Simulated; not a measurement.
**PbS (Galena, Fm-3m): thermal expansion from first principles**

Aim: the lattice, expansion, heat capacity and bulk modulus of PbS (Galena) as it warms.

Method: DFT LDA, scalar-relativistic, plane waves, PAW.

The database entry behind the starting cell differs from later determinations by our own check (about 0.1 % short), so it need not match the best structure at ambient conditions.

**1. The structure**

Symmetry: Fm-3m, No. 225, cubic system. The conventional cell has a = 5.931 Å, b = 5.931 Å, c = 5.931 Å, α = 90.00°, β = 90.00°, γ = 90.00°. Nearest to Pb lie 6 S at 2.97 Å. Nearest to S lie 6 Pb at 2.97 Å. Farther neighbours and most contacts between anions are not listed.

**2. A first coarse run**

Before spending time, one coarse run tells the gap and the pressure of the starting cell.

Contents of input.yaml:

```yaml
crystal:
  lattice:
    - [0.0, 2.96575, 2.96575]
    - [2.96575, 0.0, 2.96575]
    - [2.96575, 2.96575, 0.0]
  atoms:
    - { symbol: Pb, position: [0.0, 0.0, 0.0] }
    - { symbol: S, position: [0.5, 0.5, 0.5] }
kpoints:
  mp_grid: { grid: [6, 6, 6] }
hamiltonian:
  xc: lda
scf:
  occupations: { method: gaussian, width: 0.1 }
  lower_state_search: "off"
output:
  forces: true
  stress: true
  eigenvalues: true
```

On the command line:

```console
> dft run input.yaml --threads 4 --pin off --max-ram 16384MiB --backend cpu --events-out ev --progress --plain --runs-dir out
```

Numbers of over 12 decimals in the logs are rounded to 6 here.

The log of the run:

```text
Engine: dft, aarch64-unknown-linux-gnu
Pseudopotentials: kind: paw
Pseudopotential: Pb, paw, valence charge 14, recommended cutoff 420 eV (normal), Pb.paw
Pseudopotential: S, paw, valence charge 6, recommended cutoff 420 eV (normal), S.paw
Functional definition: SPW92
  exchange = slater_x
  correlation = pw_c
Crystal: 2 atoms, lattice volume = 52.172 Å³
Basis set: ecut = 420 eV, 965 PW (Γ)
Bands: 14, of which v1, the nominal top of the filled ones, is band 10 counted from 1 (9 counted from 0)
Symmetry: 48 space group operations
Space group: Fm-3m (ITA 225), of the structure as read, at distance tolerance 3.7e-5 Å
k-points: 16 of 216
Non-local potential: Pb, projectors of the file, l = 0: 2, l = 1: 2, l = 2: 2, l = 3: 2
Non-local potential: S, projectors of the file, l = 0: 2, l = 1: 2, l = 2: 2
PAW form: soft (Blöchl's): semilocal exchange-correlation on the pseudo side does not see the compensation charge
PAW frozen core: Pb, regenerated for the run's functional, and the local potential with it (the file was generated under x = pbe(κ = 0.804, μ = 0.219515), c = pbe(β = 0.066725))
PAW frozen core: S, regenerated for the run's functional, and the local potential with it (the file was generated under x = pbe(κ = 0.804, μ = 0.219515), c = pbe(β = 0.066725))
PAW one-centre angular grid: Pb, 590 points (default); XC on 64 Gauss nodes
PAW one-centre angular grid: S, 110 points (default); XC on 64 Gauss nodes
Initial density: superposition of atomic densities (neutral atoms: chi_scale 0, normalization atom), corrected by the library's trained network
Initial wavefunctions: pseudopotential atomic-orbital guess
Functional: x = slater, c = lda
SCF iter   1: F=—  HF=-12472.947457 eV  |F-HF|=—  |Δ(HF+E_count)|=         —  Δρ=5.73e-3  dr2=2.44e-2  ethr=1.77e-3  ⟨swp⟩=5.5  Hψ=1252  notcnv=0
preconditioner: auto → none  [insulator: Δε(μ)=0.166 eV  Ē_g=15.294 eV  σ=0.100 eV  W_gap=0.76  n_scr=14 (ndim 8)  ℏωp=23.0 eV  f_vac=0.000  D(μ)=0.21/eV (n_scr^D=0)  ε∞_Penn≈3.3]
SCF iter   2: F=—  HF=-12472.939953 eV  |F-HF|=—  |Δ(HF+E_count)|=   7.50e-3  Δρ=2.62e-3  dr2=5.64e-3  ethr=1.22e-4  ⟨swp⟩=1.0  Hψ=352  notcnv=0
SCF iter   3: F=—  HF=-12472.938295 eV  |F-HF|=—  |Δ(HF+E_count)|=   1.66e-3  Δρ=2.90e-4  dr2=5.23e-5  ethr=2.82e-5  ⟨swp⟩=1.8  Hψ=244  notcnv=0
SCF iter   4: F=—  HF=-12472.938282 eV  |F-HF|=—  |Δ(HF+E_count)|=   1.23e-5  Δρ=5.33e-5  dr2=9.94e-7  ethr=2.62e-7  ⟨swp⟩=2.7  Hψ=369  notcnv=0
SCF iter   5: F=—  HF=-12472.938282 eV  |F-HF|=—  |Δ(HF+E_count)|=   1.89e-7  Δρ=1.69e-5  dr2=1.47e-7  ethr=4.97e-9  ⟨swp⟩=2.0  Hψ=384  notcnv=0
SCF iter   6: F=-12472.938282 eV  HF=-12472.938282 eV  |F-HF|=6.04e-10  |Δ(HF+E_count)|=   4.25e-8  Δρ=2.36e-6  dr2=1.94e-9  ethr=5.00e-10  ⟨swp⟩=5.7  Hψ=1142  notcnv=0
SCF 1 converged in 6 iterations: F = -12472.938282 eV  dr2 = 1.94e-9
  greatest PAW one-centre occupation: 0.982 electrons in one spin orbital (limit 2), on the Pb atom at site 0 (counted from 0), in its partial waves of l = 2
SCF converged after 6 iterations
Free energy (F): -12472.938282 eV
Harris-Foulkes:  -12472.938282 eV  (|F-HF|=6.04e-10)
Internal energy: -12472.937741 eV  (E = F + TS)
E sigma→0 (E₀):  -12472.938011 eV
Entropy (-TS):   -0.000541 eV (-0.271 meV/atom)
Fermi energy:    8.227874 eV
--- Per-component energies (eV) ---
  E_band       = -60.766870
  E_kinetic    = 393.909033
  E_local      = -1226.223858  (includes V_loc(G=0)·N_el)
  E_nonlocal   = 383.619440
  E_hartree    = 473.731080
  E_xc         = -315.713233
  E_vxc        = -221.505260  (∫ρ·V_xc dr)
  E_paw        = -10668.979333  (= ΣΔE_a)
  E_vpaw       = -338.029352  (= ΣTr[D̂ρ^β])
  E_aug_tail   = 0.000049  (compensation charges beyond the density's cutoff)
  E_ewald      = -1513.356403
  E_core_change = 0.075484  (= ΣΔE_core)
  E_smearing   = -0.000541  (= −TS)
  E_closure    = -0.000000  (closes the sum)
  Σ components = -12472.938282   (vs F -12472.938282, Δ=0.00e0)
--- Forces (eV/Å), atoms counted from 1 ---
  atom   1  Pb    -0.00000000     0.00000000    -0.00000000
  atom   2  S      0.00000000    -0.00000000     0.00000000
  max |Σ_I F_I| component: 4.11e-30 eV/Å
--- Stress (GPa, compression-positive) ---
       -2.638329       0.000000      -0.000000
        0.000000      -2.638329       0.000000
       -0.000000       0.000000      -2.638329
  P = ⅓ Tr σ = -2.6383 GPa (-26.383 kbar)
--- Band table (eV; the first three rows and the last of 16) ---
  k-point 0: bands = [... 6 lower, 2.0020, 5.9783, 5.9783, 5.9783, 13.2015, 13.2015, 13.2015, 14.7629]
  k-point 1: bands = [... 6 lower, 1.2630, 6.0540, 6.0540, 6.5051, 11.4113, 12.0228, 12.0228, 14.6688]
  k-point 2: bands = [... 6 lower, -0.0860, 6.2513, 6.2513, 7.3594, 9.4803, 10.5656, 10.5656, 15.3477]
  k-point 15: bands = [... 6 lower, 0.2198, 3.2591, 4.1357, 6.3228, 11.1752, 12.2815, 13.1272, 14.8779]
```

It took 0.96 s on 4 threads of Arm Neoverse V1, shared host; peak memory 0.29 GiB.

In the SCF lines HF is the Harris–Foulkes energy and dr2 the Hartree energy of the density residual, in eV; the loop may stop once dr2 is under the threshold and the program's other checks hold. Hψ counts applications of the Hamiltonian.

This step gave:

```yaml
pressure: -2.638 GPa
volume_per_atom: 26.09 Å³/atom
gap_on_the_k_mesh: 0.2324 eV
```

The start is under -2.6 GPa at this level and looks like an insulator or semiconductor on this mesh.

**3. Relaxation**

The vibrations must be taken about the equilibrium of this functional, not about the starting cell, so the structure is relaxed.

input.yaml, the sections that differ from step 2:

```yaml
kpoints:
  mp_grid: { grid: [10, 10, 10] }
scf:
  occupations: { method: gaussian, width: 0.01 }
  lower_state_search: "off"
relax:
  adjacent_minimum: "off"
  f_tol: 0.005
  max_steps: 80
  cell: { stress_tol: 0.05 }
# crystal, hamiltonian, output: as in step 2
```

The log of the run:

```text
[...]
Crystal: 2 atoms, lattice volume = 52.172 Å³
Basis set: ecut = 420 eV, 965 PW (Γ)
Bands: 14, of which v1, the nominal top of the filled ones, is band 10 counted from 1 (9 counted from 0)
Symmetry: 48 space group operations
[...]
k-points: 47 of 1000
[...]
SCF iter   1: F=—  HF=-12472.943873 eV  |F-HF|=—  |Δ(HF+E_count)|=         —  Δρ=5.54e-3  dr2=2.19e-2  ethr=1.77e-3  ⟨swp⟩=6.4  Hψ=4006  notcnv=0
[...]
SCF iter   6: F=-12472.935493 eV  HF=-12472.935493 eV  |F-HF|=1.70e-9  |Δ(HF+E_count)|=   6.86e-8  Δρ=3.00e-6  dr2=4.02e-9  ethr=5.00e-10  ⟨swp⟩=5.1  Hψ=3025  notcnv=0
SCF 1 converged in 6 iterations: F = -12472.935493 eV  dr2 = 4.02e-9
[...]
relax step   1: F+E_penalty+E_count = -12472.93549306 eV  Δ(F+E_penalty+E_count) = +0.000e0 eV  max|allowed force component| = 4.536e-30 eV/Å  Δτ_max = 0.0000 Å  P = -2.580 GPa  Ω = 52.172 Å³  (6 SCF iters, dr2 threshold 1.00e-7 eV, accepted)
Crystal: 2 atoms, lattice volume = 48.565 Å³
Basis set: ecut = 420 eV, 941 PW (Γ)
[...]
iter 1 solved again at ethr=8.91e-6 eV; its pass at ethr=3.10e-3 eV (dr2=1.78e-3 eV) is discarded
[...]
SCF iter   6: F=-12472.946631 eV  HF=-12472.946631 eV  |F-HF|=2.00e-11  |Δ(HF+E_count)|=  1.49e-10  Δρ=2.96e-7  dr2=3.37e-11  ethr=3.39e-11  ⟨swp⟩=1.3  Hψ=2038  notcnv=0
SCF 2 converged in 6 iterations: F = -12472.946631 eV  dr2 = 3.37e-11
relax step   2: F+E_penalty+E_count = -12472.94663142 eV  Δ(F+E_penalty+E_count) = -1.114e-2 eV  max|allowed force component| = 3.616e-30 eV/Å  Δτ_max = 0.0000 Å  P = +1.835 GPa  Ω = 48.565 Å³  energy of the carried Pulay correction = +3.751e-4 eV  (6 SCF iters, dr2 threshold 2.00e-7 eV, accepted)
Crystal: 2 atoms, lattice volume = 50.002 Å³
[...]
SCF iter   6: F=-12472.954280 eV  HF=-12472.954280 eV  |F-HF|=1.64e-11  |Δ(HF+E_count)|=  1.42e-10  Δρ=2.73e-7  dr2=2.65e-11  ethr=5.90e-12  ⟨swp⟩=1.2  Hψ=2022  notcnv=0
SCF 3 converged in 6 iterations: F = -12472.954280 eV  dr2 = 2.65e-11
relax step   3: F+E_penalty+E_count = -12472.95427993 eV  Δ(F+E_penalty+E_count) = -7.649e-3 eV  max|allowed force component| = 2.679e-30 eV/Å  Δτ_max = 0.0000 Å  P = -0.065 GPa  Ω = 50.002 Å³  energy of the carried Pulay correction = +2.225e-4 eV  (6 SCF iters, dr2 threshold 2.00e-7 eV, accepted)
[...]
relax step   4: F+E_penalty+E_count = -12472.95429532 eV  Δ(F+E_penalty+E_count) = -1.539e-5 eV  max|allowed force component| = 2.136e-30 eV/Å  Δτ_max = 0.0000 Å  P = +0.001 GPa  Ω = 49.951 Å³  energy of the carried Pulay correction = +2.278e-4 eV  (6 SCF iters, dr2 threshold 1.05e-8 eV, accepted)
[...]
SCF iter   8: F=-12472.954080 eV  HF=-12472.954080 eV  |F-HF|=1.82e-12  |Δ(HF+E_count)|=    0.00e0  Δρ=3.44e-10  dr2=5.97e-17  ethr=1.00e-12  ⟨swp⟩=2.6  Hψ=1780  notcnv=0
SCF 5 converged in 8 iterations: F = -12472.954080 eV  dr2 = 5.97e-17
relax step   5: F+E_penalty+E_count = -12472.95408019 eV  Δ(F+E_penalty+E_count) = +2.151e-4 eV  max|allowed force component| = 1.578e-30 eV/Å  Δτ_max = 0.0000 Å  P = -0.001 GPa  Ω = 49.951 Å³  stress off target by 1.44e-3 GPa  SCF on the basis re-selected at this cell (its energy is not comparable with the rows above)  (8 SCF iters)
basis re-selected at this cell: Δ(F+E_penalty+E_count) = +2.151e-4 eV, ΔP = -0.002 GPa vs the last step (what re-selecting the basis moved, of the pressure what is left beyond the Pulay correction that the steps carried, after the strain that the cell walked since its last selection, with what the two solves' SCF thresholds leave and, on support functions, any second-order correction that the steps lacked; it is no m [...]
SCF converged after 8 iterations
Free energy (F): -12472.954080 eV
[...]
Internal energy: -12472.954080 eV  (E = F + TS)
E sigma→0 (E₀):  -12472.954080 eV
Fermi energy:    8.902246 eV
[...]
--- Stress (GPa, compression-positive) ---
       -0.001435      -0.000000      -0.000000
       -0.000000      -0.001435       0.000000
       -0.000000       0.000000      -0.001435
  P = ⅓ Tr σ = -0.0014 GPa (-0.014 kbar)
--- Band table (eV; the first three rows and the last of 47) ---
  k-point 0: bands = [... 6 lower, 2.7884, 6.4656, 6.4656, 6.4656, 14.0323, 14.0323, 14.0323, 15.3543]
  k-point 1: bands = [... 6 lower, 2.4399, 6.4957, 6.4957, 6.7303, 13.0765, 13.4331, 13.4331, 15.3374]
  k-point 2: bands = [... 6 lower, 1.6377, 6.5838, 6.5838, 7.2874, 11.6730, 12.3958, 12.3958, 15.3444]
  k-point 46: bands = [... 6 lower, 0.6568, 3.7601, 4.3274, 7.3676, 11.2995, 13.0930, 13.7097, 16.1564]
--- Relaxed structure (4 steps of the walk, 4 accepted, 1 SCFs on fresh bases) ---
  F+E_penalty+E_count = -12472.95408019 eV   max|allowed force component| = 1.578e-30 eV/Å   (the final SCF, on the basis selected at the relaxed cell)
  cell:  # Å, volume = 49.9511 Å³
    - [0, 2.923065, 2.923065]
    - [2.923065, 0, 2.923065]
    - [2.923065, 2.923065, 0]
  atoms:
    - { symbol: Pb, position: [0, 0, 0] }
    - { symbol: S, position: [0.5, 0.5, 0.5] }
```

The job ended after 3.7 s (4 threads; peak memory 0.35 GiB; 11 s of CPU time).

The steps of the relaxation:

```tsv
step	energy less that of the first step (eV)	largest force component (eV/Å)	pressure (GPa)	volume (Å³)
1	0.0000	0.0000	-2.58	52.17
2	-0.0111	0.0000	1.83	48.57
3	-0.0188	0.0000	-0.06	50.00
4	-0.0188	0.0000	0.00	49.95
5*	-0.0186	0.0000	0.00	49.95
```

Relaxation steps marked * repeat the geometry before them on a plane-wave basis chosen anew for their cell, so energy and pressure can jump there.

The run keeps the 48 symmetry operations that it works with, so distortions that break them were not tested.

```tsv
conventional cell, symmetrised	before	after	change
a (Å)	5.931	5.846	-1.4 %
b (Å)	5.931	5.846	-1.4 %
c (Å)	5.931	5.846	-1.4 %
volume (Å³/atom)	26.09	24.98	-4.3 %
```

The relaxed structure:

```cif
data_structure
_symmetry_space_group_name_H-M 'P 1'
_symmetry_Int_Tables_number 1
_cell_length_a 4.1338
_cell_length_b 4.1338
_cell_length_c 4.1338
_cell_angle_alpha 60.000
_cell_angle_beta 60.000
_cell_angle_gamma 60.000
_cell_volume 49.95
loop_
_atom_site_label
_atom_site_type_symbol
_atom_site_fract_x
_atom_site_fract_y
_atom_site_fract_z
_atom_site_occupancy
Pb1 Pb 0.00000 0.00000 0.00000 1
S2 S 0.50000 0.50000 0.50000 1
```

This step gave:

* pressure: -0.001435 GPa
* volume per atom: 24.98 Å³/atom
* gap on the k-mesh: 0.06444 eV

The relaxation ends with a pressure of 0.00 GPa.

**4. Relaxing to small residual forces and stress**

The thresholds are tightened for a last relaxation ahead of the phonons, and where mesh or smearing change with them the cell follows.

input.yaml, the sections that differ from step 3:

```yaml
crystal:
  lattice:
    - [0.0, 2.9230646803, 2.9230646803]
    - [2.9230646803, 0.0, 2.9230646803]
    - [2.9230646803, 2.9230646803, 0.0]
  atoms:
    - { symbol: Pb, position: [0.0, 0.0, 0.0] }
    - { symbol: S, position: [0.5, 0.5, 0.5] }
kpoints:
  mp_grid: { grid: [12, 12, 12] }
relax:
  adjacent_minimum: "off"
  f_tol: 0.001
  max_steps: 60
  cell: { stress_tol: 0.01 }
# hamiltonian, scf, output: as in step 3
```

The log of the run:

```text
[...]
Crystal: 2 atoms, lattice volume = 49.951 Å³
Basis set: ecut = 420 eV, 941 PW (Γ)
Bands: 14, of which v1, the nominal top of the filled ones, is band 10 counted from 1 (9 counted from 0)
Symmetry: 48 space group operations
[...]
k-points: 72 of 1728
[...]
k-point 71: bands = [... 6 lower, 0.5922, 4.0333, 4.0333, 7.7394, 10.8570, 13.3989, 13.3989, 16.9500]
--- Relaxed structure (1 steps of the walk, 1 accepted, 1 SCFs on fresh bases) ---
[...]
cell:  # Å, volume = 49.9511 Å³
    - [0.0, 2.9230646803, 2.9230646803]
    - [2.9230646803, 0.0, 2.9230646803]
    - [2.9230646803, 2.9230646803, 0.0]
  atoms:
    - { symbol: Pb, position: [0.0, 0.0, 0.0] }
    - { symbol: S, position: [0.500000, 0.500000, 0.500000] }
[key lines of the parts left out:]
SCF converged after 8 iterations
Free energy (F): -12472.953931 eV
Fermi energy:    8.902335 eV
P = ⅓ Tr σ = -0.0001 GPa (-0.001 kbar)
```

The job ended after 2.5 s (4 threads; peak memory 0.37 GiB).

Little changed from the start: no atom moved by 0.005 Å and no cell edge by 0.1 %.

Numbers from this step:

| Property | Result |
| --- | --- |
| pressure | -7.66e-5 GPa |
| gap on the k-mesh | 0.06431 eV |

The residual pressure is -7.7e-5 GPa, small enough for phonons.

(Part 1 of 3 ends here.)

[Logs are printed without paths, hosts, clocks, repeated set-up lines and the standing remarks that a program may print on its own settings, such as how far it seeks lower states.]

[Hosts, paths, dates, database ids (printed as entryN), source tags and the programs' standing remarks are cut or masked in the printed files.]

[A step with changed settings may run another functional than the one named; its input shows which.]
